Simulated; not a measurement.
# Simulated STM of 1T-SbTeI, 3 layers, AA, part 3 of 4

Aim: Tersoff-Hamann images and vacuum spectra of 1T-SbTeI, 3 layers, AA.

Plane-wave DFT, LDA, built-in PAW (the session's first sound run).

So far. Step 2 (Relaxation): The lattice constant a goes from 4.277 to 4.204 Å.

## 3. Band densities for the images (continued)

Level of this step: plane-wave DFT, LDA, built-in PAW; Tersoff-Hamann images.

Band density in the ca plane at fractional y = 0.000, with atoms of Sb within 0.2 Å of it.

Values in Å⁻³, 6 rows by 16 columns, each cell a mean:
```
0.00 0.00 0.00 0.00 0.01 0.01 0.06 0.04 0.02 0.01 0.00 0.01 0.01 0.05 0.02 0.01
0.00 0.00 0.00 0.00 0.02 0.05 0.03 0.04 0.04 0.04 0.01 0.02 0.02 0.03 0.02 0.03
0.00 0.00 0.00 0.01 0.05 0.11 0.03 0.02 0.07 0.08 0.02 0.05 0.06 0.01 0.02 0.06
0.00 0.00 0.00 0.01 0.04 0.09 0.03 0.02 0.07 0.07 0.02 0.05 0.05 0.01 0.02 0.05
0.00 0.00 0.00 0.00 0.02 0.03 0.03 0.05 0.04 0.03 0.01 0.02 0.02 0.04 0.03 0.02
0.00 0.00 0.00 0.00 0.01 0.01 0.06 0.02 0.01 0.01 0.00 0.00 0.02 0.05 0.02 0.01
```
Columns run along c (16.0 Å, from fractional 0.10 to 0.57 of the cell), rows up along a (4.2 Å). Atoms in or near the plane, at fractional coordinates: Sb at (0.31, 0.00), Sb at (0.51, 0.00).

Band density in the ca plane at fractional y = 0.000, with atoms of Sb within 0.2 Å of it.

Ten steps, logarithmic in the rise over the least value, from '0' (0.00 Å⁻³) to '9' (0.17 Å⁻³), each cell a mean:
```
00000000000000123344468877776554333333457876
00000000000000123455667888777665443455557887
00000000000001235677777788877776654567766777
00000000000001246789887666778887765678887656
00000000000001356899997655688998766789987655
00000000000001356899997655688998766789997645
00000000000001346899987656778888766789987655
00000000000001245778877677778887655677776667
00000000000001234566667888877766544556666788
00000000000000123445568887776555433344457887
00000000000000122334468867766544332333357866
```
Columns run along c (16.0 Å, from fractional 0.04 to 0.52 of the cell), rows up along a (4.2 Å). Atoms in or near the plane, at fractional coordinates: Sb at (0.31, 0.00), Sb at (0.51, 0.00).

Over the biases and setpoints the corrugation runs from 0.21 to 0.50 Å.

## 4. Another functional: hamiltonian.xc = "pbe"

This step: plane-wave DFT, PBE, built-in PAW; Tersoff-Hamann images, but for the change named below.

The geometry is kept and the functional is PBE; other changes against the main runs: but for the change named below files.

Contents of input.yaml:

```yaml
crystal:
  lattice:
    - [4.2038843835, 0.0, 0.0]
    - [-2.1019421918, 3.6406706707, 0.0]
    - [0.0, 0.0, 33.9498600555]
  atoms:
    - { symbol: I, position: [0.6666666667, 0.3333333333, 0.2503692206] }
    - { symbol: Sb, position: [0.0, 0.0, 0.3092682165] }
    - { symbol: Te, position: [0.3333333333, 0.6666666667, 0.3586460889] }
    - { symbol: I, position: [0.6666666667, 0.3333333333, 0.4455932119] }
    - { symbol: Sb, position: [0.0, 0.0, 0.5051411595] }
    - { symbol: Te, position: [0.3333333333, 0.6666666667, 0.5543814605] }
    - { symbol: I, position: [0.6666666667, 0.3333333333, 0.6412958593] }
    - { symbol: Sb, position: [0.0, 0.0, 0.7007223162] }
    - { symbol: Te, position: [0.3333333333, 0.6666666667, 0.7496307794] }
kpoints:
  mp_grid: { grid: [18, 18, 1] }
hamiltonian:
  xc: pbe
scf:
  occupations: { method: fermi_dirac, width: 0.05 }
  convergence: { dr2_threshold: 1.0e-09 }
  n_extra_bands: 16
efield:
  axis: 3
  dipole_correction: true
  ramp_position: 0.97
  ramp_width: 0.06
output:
  band_densities: [{ e_range: [-2.0, 0] }, { e_range: [0, 2.0] }]
  write_potential: true
  write_density: true
  volumetric_format: npy
```

On the command line:

```bash
$ dft run input.yaml --threads 4 --pin off --max-ram 12288MiB --backend cpu --events-out ev --progress --plain --runs-dir out
```

Numbers of over 12 decimals in the logs are rounded to 6 here.

Log:

```text
[...]
Crystal: 9 atoms, lattice volume = 519.601 Å³
Basis set: ecut = 420 eV, 9983 PW (Γ)
Bands: 88, of which v1, the nominal top of the filled ones, is band 72 counted from 1 (71 counted from 0)
Symmetry: 6 space group operations
[...]
k-points: 37 of 324 (time reversal used)
[...]
SCF iter   1: F=—  HF=-62933.997667 eV  |F-HF|=—  |Δ(HF+E_count)|=         —  Δρ=1.62e-3  dr2=8.98e-2  ethr=1.77e-3  p=0.114 e·Å  D=3.97e-2 V/Å  ΔV_dip=-1.35 eV  dr2_dipole=1.24e-2  V_vac-E_F(+/−)=3.73/5.08 eV  ⟨swp⟩=10.7  Hψ=15773  notcnv=0  defer=95
[...]
SCF iter  15: F=-62933.984290 eV  HF=-62933.984290 eV  |F-HF|=3.13e-10  |Δ(HF+E_count)|=  5.97e-10  Δρ=1.19e-7  dr2=4.56e-10  ethr=1.00e-12  p=0.105 e·Å  D=3.67e-2 V/Å  ΔV_dip=-1.24 eV  dr2_dipole=3.61e-13  V_vac-E_F(+/−)=3.84/5.09 eV  ⟨swp⟩=13.4  Hψ=12759  notcnv=0
SCF 1 converged in 15 iterations: F = -62933.984290 eV  dr2 = 4.56e-10
[...]
SCF converged after 15 iterations
Free energy (F): -62933.984290 eV
[...]
Internal energy: -62933.983952 eV  (E = F + TS)
E sigma→0 (E₀):  -62933.984121 eV
Entropy (-TS):   -0.000337 eV (-0.037 meV/atom)
Fermi energy:    3.337319 eV
Dipole field:    D = 0.036672 V/Å  (p = 0.105304 e·Å, saw-weighted, corrected)
Work function:   Φ+ = 3.8440 eV   Φ− = 5.0890 eV
[...]
--- Band table (eV; the first three rows and the last of 37) ---
  k-point 0: bands = [... 68 lower, 2.1058, 2.1058, 2.2823, 2.8650, 3.5586, 3.9366, 3.9366, 3.9876, ... 12 higher]
  k-point 1: bands = [... 68 lower, 1.9774, 2.1208, 2.4871, 2.9880, 3.5731, 3.9538, 3.9925, 4.1383, ... 12 higher]
  k-point 2: bands = [... 68 lower, 2.1322, 2.1342, 2.5956, 3.0312, 3.6992, 4.1140, 4.1419, 4.3413, ... 12 higher]
  k-point 36: bands = [... 68 lower, 1.3834, 1.5555, 1.7994, 2.4494, 4.3365, 4.9443, 5.1388, 5.2986, ... 12 higher]
--- Band densities, each state counted as filled ---
  window                                       electrons  max residual (eV)  cut levels
  e_range: [-2, 0]                              9.660494             2.9e-6           0
  e_range: [0, 2]                              11.216049             4.5e-4           0
```

Run time: 97 s. Hardware: 4 threads of Arm Neoverse V2, shared host; peak memory 2.3 GiB; 6.4 min of CPU time.

This step gave:

| Quantity | Value |
| --- | --- |
| energy at zero smearing | -62933.9841 eV |
| dipole along the normal | 0.1053 e·Å |
| decay constant at -2 V | 1.226 Å⁻¹ |
| decay constant at +2 V | 0.9688 Å⁻¹ |
| step between the vacuum levels | -1.245 eV |

Tip height over the top atom over a1 and a2. Constant current at the density 3.936e-05 e/Å^3, sample bias -2 V.

Ten even steps from '0' (3.22 Å) to '9' (3.73 Å), each cell a mean:
```
000123345566677776665543221000
011234456677777777765543221000
122345667788888887766543221100
234456778889999888766543221111
344567788999999988766543221112
455678899999999988765543222223
456788999999999887765433222234
567788999999999887654432222334
667889999999998876554322223345
677889999999887765543222223345
677888999988877655432222223445
667788888887766544322111223455
667777777776655433221111223445
566667766665544322111111223445
555555555544433221111111223344
444444444433322211111111223334
333333333322222211111122222233
222222222222222222222222222222
111111112222233333333322222111
000011112233334444443332221110
000001123334455555544433221100
000012233455566666555443221000
```
Columns: a1 from 0 to 0.967; rows upwards: a2 from 0 to 0.967.

Tip height over the top atom over a1 and a2. Constant current at the density 4.504e-04 e/Å^3, sample bias +2 V.

Ten even steps from '_' (3.36 Å) to '@' (3.64 Å), each cell a mean:
```
::::::----======++++********************++++====----::::::::
::::----====++++****################******++++==----::::::::
::----==++++****####%%%%%%%%%%%%%%####****++++==----::::::::
--====++****####%%%%%%@@@@@@%%%%%%%%####**++++==----::::::--
--==++****####%%%%@@@@@@@@@@@@%%%%%%##****++====----::::----
==++++**##%%%%@@@@@@@@@@@@@@@@@@%%%%##**++++==------::------
==++**####%%@@@@@@@@@@@@@@@@@@%%%%##****++==----::::::----==
++****##%%%%@@@@@@@@@@@@@@@@%%%%####**++====--::::::::----==
++**####%%%%@@@@@@@@@@@@@@%%%%####**++==----::::::::::--====
++**####%%%%@@@@@@@@@@@@%%%%##****++==----::......::::--====
++**####%%%%%%@@@@@@%%%%%%##****++==--::::........::::--==++
++**####%%%%%%%%%%%%####****++====--::....______....::--==++
++****################**++++==----::..__________....::--====
++++******######******++====--::::..____________....::--====
++++++********++++++====----::....______________..::::----==
====++++++++++++======--::::....______________....::::----==
================------::::::......________........::::------
--------------------::::::::..................::::::::------
----------------::::::::::::::::::::::::::::::::::::::::----
::::::::::::::::------------------------------------::::::::
::::::::::::--------========================--------::::::::
::::::::::------======++++++++++++++++++++======----::::::::
```
Columns: a1 from 0 to 0.967; rows upwards: a2 from 0 to 0.967.

The gap is 0.51 eV.

## 5. Another functional: hamiltonian.xc = "r2scan"

This step: plane-wave DFT, r2SCAN, built-in PAW; Tersoff-Hamann images, but for the change named below.

The geometry is kept and the functional is r2SCAN; other changes against the main runs: but for the change named below files and cutoff 420 → 500.

input.yaml, as its differences from that of step 4:

```diff
@@ -18,3 +18,3 @@
 hamiltonian:
-  xc: pbe
+  xc: r2scan
 scf:
```

Log:

```text
[...]
Crystal: 9 atoms, lattice volume = 519.601 Å³
Basis set: ecut = 500 eV, 13233 PW (Γ), exchange–correlation on 128×128×1000 points (64 copies of the dense FFT grid, shifted against one another)
Bands: 88, of which v1, the nominal top of the filled ones, is band 72 counted from 1 (71 counted from 0)
Symmetry: 6 space group operations
[...]
k-points: 37 of 324 (time reversal used)
[...]
SCF iter   1: F=—  HF=-63067.945559 eV  |F-HF|=—  |Δ(HF+E_count)|=         —  Δρ=2.89e-3  dr2=1.29e-1  dr2_τ=8.63e-3  ethr=1.77e-3  p=0.114 e·Å  D=3.97e-2 V/Å  ΔV_dip=-1.35 eV  dr2_dipole=3.65e-4  V_vac-E_F(+/−)=3.75/5.10 eV  ⟨swp⟩=11.0  Hψ=15952  notcnv=0  defer=71
[...]
SCF iter  17: F=-63067.979636 eV  HF=-63067.979636 eV  |F-HF|=1.64e-9  |Δ(HF+E_count)|=   4.08e-9  Δρ=1.06e-7  dr2=8.83e-10  dr2_τ=1.06e-12  ethr=1.00e-12  p=0.119 e·Å  D=4.16e-2 V/Å  ΔV_dip=-1.41 eV  dr2_dipole=5.87e-10  V_vac-E_F(+/−)=3.83/5.24 eV  ⟨swp⟩=3.9  Hψ=9360  notcnv=0
SCF 1 converged in 17 iterations: F = -63067.979636 eV  dr2 = 8.83e-10
[...]
SCF converged after 17 iterations
an eigenvalue changed by more than its tolerance at an iteration that met the thresholds in force, so the SCF went on 2 times, its first undamped step at iteration 15: the last check found none over its tolerance
Free energy (F): -63067.979636 eV
[...]
Internal energy: -63067.979426 eV  (E = F + TS)
E sigma→0 (E₀):  -63067.979531 eV
Entropy (-TS):   -0.000210 eV (-0.023 meV/atom)
Fermi energy:    3.288668 eV
Dipole field:    D = 0.041550 V/Å  (p = 0.119310 e·Å, saw-weighted, corrected)
Work function:   Φ+ = 3.8285 eV   Φ− = 5.2391 eV
[...]
--- Band table (eV; the first three rows and the last of 37) ---
  k-point 0: bands = [... 68 lower, 1.8781, 1.8781, 2.1951, 2.8405, 3.5578, 3.7998, 3.7998, 4.0606, ... 12 higher]
  k-point 1: bands = [... 68 lower, 1.7652, 1.8927, 2.3701, 2.9301, 3.5569, 3.8581, 3.8852, 4.1518, ... 12 higher]
  k-point 2: bands = [... 68 lower, 1.9032, 1.9322, 2.4630, 2.9586, 3.6625, 4.0142, 4.0976, 4.3566, ... 12 higher]
  k-point 36: bands = [... 68 lower, 1.1274, 1.3092, 1.6203, 2.3302, 4.3314, 4.9790, 5.1801, 5.2918, ... 12 higher]
--- Band densities, each state counted as filled ---
  window                                       electrons  max residual (eV)  cut levels
  e_range: [-2, 0]                              7.672840             2.4e-6           0
  e_range: [0, 2]                              10.407407             3.9e-4           0
```

Run time: 3.8 min. Hardware: 4 threads; peak memory 3.6 GiB.

Numbers from this step:

| Property | Result |
| --- | --- |
| energy at zero smearing | -63067.9795 eV |
| dipole along the normal | 0.1193 e·Å |
| decay constant at -2 V | 1.247 Å⁻¹ |
| decay constant at +2 V | 1.000 Å⁻¹ |
| step between the vacuum levels | -1.411 eV |

Tip height over the top atom over a1 and a2. Constant current at the density 2.351e-05 e/Å^3, sample bias -2 V.

Ten even steps from '_' (3.24 Å) to '@' (3.72 Å):
```
__..::==++**########**++==::..__
..::==++**##%%%%%%##**++==::..__
::==++##%%%%@@@@%%%%##++==::....
--++**%%@@@@@@@@@@%%**++--::..::
==**##%%@@@@@@@@%%##**==--::::--
++##%%@@@@@@@@@@%%##++==::::::==
**##%%@@@@@@@@%%##**==--::::--==
**##%%%%@@%%%%##**++--::..::--++
**####%%%%####**++--::....::--++
++****##****++==--::......::--==
==++++++++====--::........::--==
--======----::::..........::::--
::::::::::::::::::::::::::::::::
..........::::----------::::....
______..::--====++++====--::..__
____..::--==++******++==--::..__
```
Columns: a1 from 0 to 0.938; rows upwards: a2 from 0 to 0.938.

Tip height over the top atom over a1 and a2. Constant current at the density 3.337e-04 e/Å^3, sample bias +2 V.

Ten even steps from '_' (3.39 Å) to '@' (3.60 Å):
```
----==++++****####****++++==----
--==++**####%%%%%%####**++==----
--++**##%%%%@@@@%%%%##**++------
==++##%%@@@@@@@@@@%%##++==------
++**##%%@@@@@@@@%%##**++--------
++**%%@@@@@@@@@@%%**++==::::::==
++##%%@@@@@@@@%%##++==::::::::==
++##%%%%@@%%%%##++==::......::==
++**##%%%%##**++==::..____..::==
++**######**++==::..______..::==
++++****++++==::..________..::==
==++++++==--::::..______..::::--
--====------::::........::::----
------------::::::::::::::------
------------============--------
::------==++++++++++++++==------
```
Columns: a1 from 0 to 0.938; rows upwards: a2 from 0 to 0.938.

The gap is 0.59 eV.

## 6. The same run with other settings

This step: plane-wave DFT, LDA, built-in PAW; Tersoff-Hamann images.

A run with a changed input: it repeats the earlier run that gave the images with kpoints.mp_grid.grid from [18, 18, 1] to [4, 4, 1]; its output block differs too.

input.yaml, as its differences from that of step 5:

```diff
@@ -16,5 +16,5 @@
 kpoints:
-  mp_grid: { grid: [18, 18, 1] }
+  mp_grid: { grid: [4, 4, 1] }
 hamiltonian:
-  xc: r2scan
+  xc: lda
 scf:
```

Log:

```text
[...]
Crystal: 9 atoms, lattice volume = 519.601 Å³
Basis set: ecut = 420 eV, 9983 PW (Γ)
Bands: 88, of which v1, the nominal top of the filled ones, is band 72 counted from 1 (71 counted from 0)
Symmetry: 6 space group operations
[...]
k-points: 4 of 16 (time reversal used)
[...]
SCF iter   1: F=—  HF=-61558.498456 eV  |F-HF|=—  |Δ(HF+E_count)|=         —  Δρ=4.05e-3  dr2=1.49e-1  ethr=1.77e-3  p=0.114 e·Å  D=3.97e-2 V/Å  ΔV_dip=-1.35 eV  dr2_dipole=6.79e-2  V_vac-E_F(+/−)=4.23/5.58 eV  ⟨swp⟩=12.0  Hψ=1781  notcnv=0  defer=9
[...]
SCF iter  14: F=-61558.464190 eV  HF=-61558.464190 eV  |F-HF|=1.11e-9  |Δ(HF+E_count)|=  1.24e-10  Δρ=1.91e-7  dr2=7.79e-10  ethr=1.00e-12  p=0.084 e·Å  D=2.93e-2 V/Å  ΔV_dip=-1.00 eV  dr2_dipole=5.89e-10  V_vac-E_F(+/−)=4.37/5.37 eV  ⟨swp⟩=13.0  Hψ=1547  notcnv=0
SCF 1 converged in 14 iterations: F = -61558.464190 eV  dr2 = 7.79e-10
[...]
SCF converged after 14 iterations
Free energy (F): -61558.464190 eV
[...]
Internal energy: -61558.464146 eV  (E = F + TS)
E sigma→0 (E₀):  -61558.464168 eV
Entropy (-TS):   -0.000044 eV (-0.005 meV/atom)
Fermi energy:    2.885974 eV
Dipole field:    D = 0.029352 V/Å  (p = 0.084285 e·Å, saw-weighted, corrected)
Work function:   Φ+ = 4.3706 eV   Φ− = 5.3671 eV
[...]
--- Band table (eV) ---
  k-point 0: bands = [... 68 lower, 1.7638, 1.7638, 1.9589, 2.4885, 3.2795, 3.6005, 3.7485, 3.7485, ... 12 higher]
  k-point 1: bands = [... 68 lower, 1.3650, 1.6748, 1.8126, 2.2657, 3.6682, 4.2007, 4.4030, 4.6682, ... 12 higher]
  k-point 2: bands = [... 68 lower, 1.0419, 1.1309, 1.4460, 1.7532, 3.7008, 4.2002, 4.3763, 4.6139, ... 12 higher]
  k-point 3: bands = [... 68 lower, 1.2463, 1.3388, 1.7367, 2.1987, 4.0236, 4.3749, 4.8325, 4.9778, ... 12 higher]
--- Band densities, each state counted as filled ---
  window                                       electrons  max residual (eV)  cut levels
  e_range: [-2, 0]                             12.250000             3.0e-6           0
  e_range: [0, 2]                               9.750000             4.0e-5           0
```

The job ended after 11 s (4 threads; peak memory 1 GiB; 32 s of CPU time).

| quantity | this run | earlier run | difference |
| --- | --- | --- | --- |
| dipole along the normal (e·Å) | 0.08429 | 0.1028 | -0.019 |
| decay constant at -2 V (Å⁻¹) | 1.287 | 1.270 | 0.017 |
| corrugation at -2 V, setpoint from 3.5 Å (Å) | 0.4345 | 0.4986 | -0.064 |
| decay constant at +2 V (Å⁻¹) | 1.019 | 1.025 | -0.0060 |
| corrugation at +2 V, setpoint from 3.5 Å (Å) | 0.2703 | 0.2613 | 0.0091 |

What moves beyond 0.01 in its unit (for the dipole 0.5 % and 5e-5 e·Å, for corrugations under 0.1 Å a tenth of their size): dipole along the normal (-0.0185 e·Å), corrugation at -2 V, setpoint from 3.5 Å (-0.064 Å) and decay constant at -2 V (+0.0167 Å⁻¹).

The change shows in the results, which are not taken further.

(Continued in part 4 of 4.)

[Logs are printed without paths, hosts, clocks, repeated set-up lines and the standing remarks that a program may print on its own settings, such as how far it seeks lower states.]

[Hosts, paths, dates, database ids (printed as entryN), source tags and the programs' standing remarks are cut or masked in the printed files.]
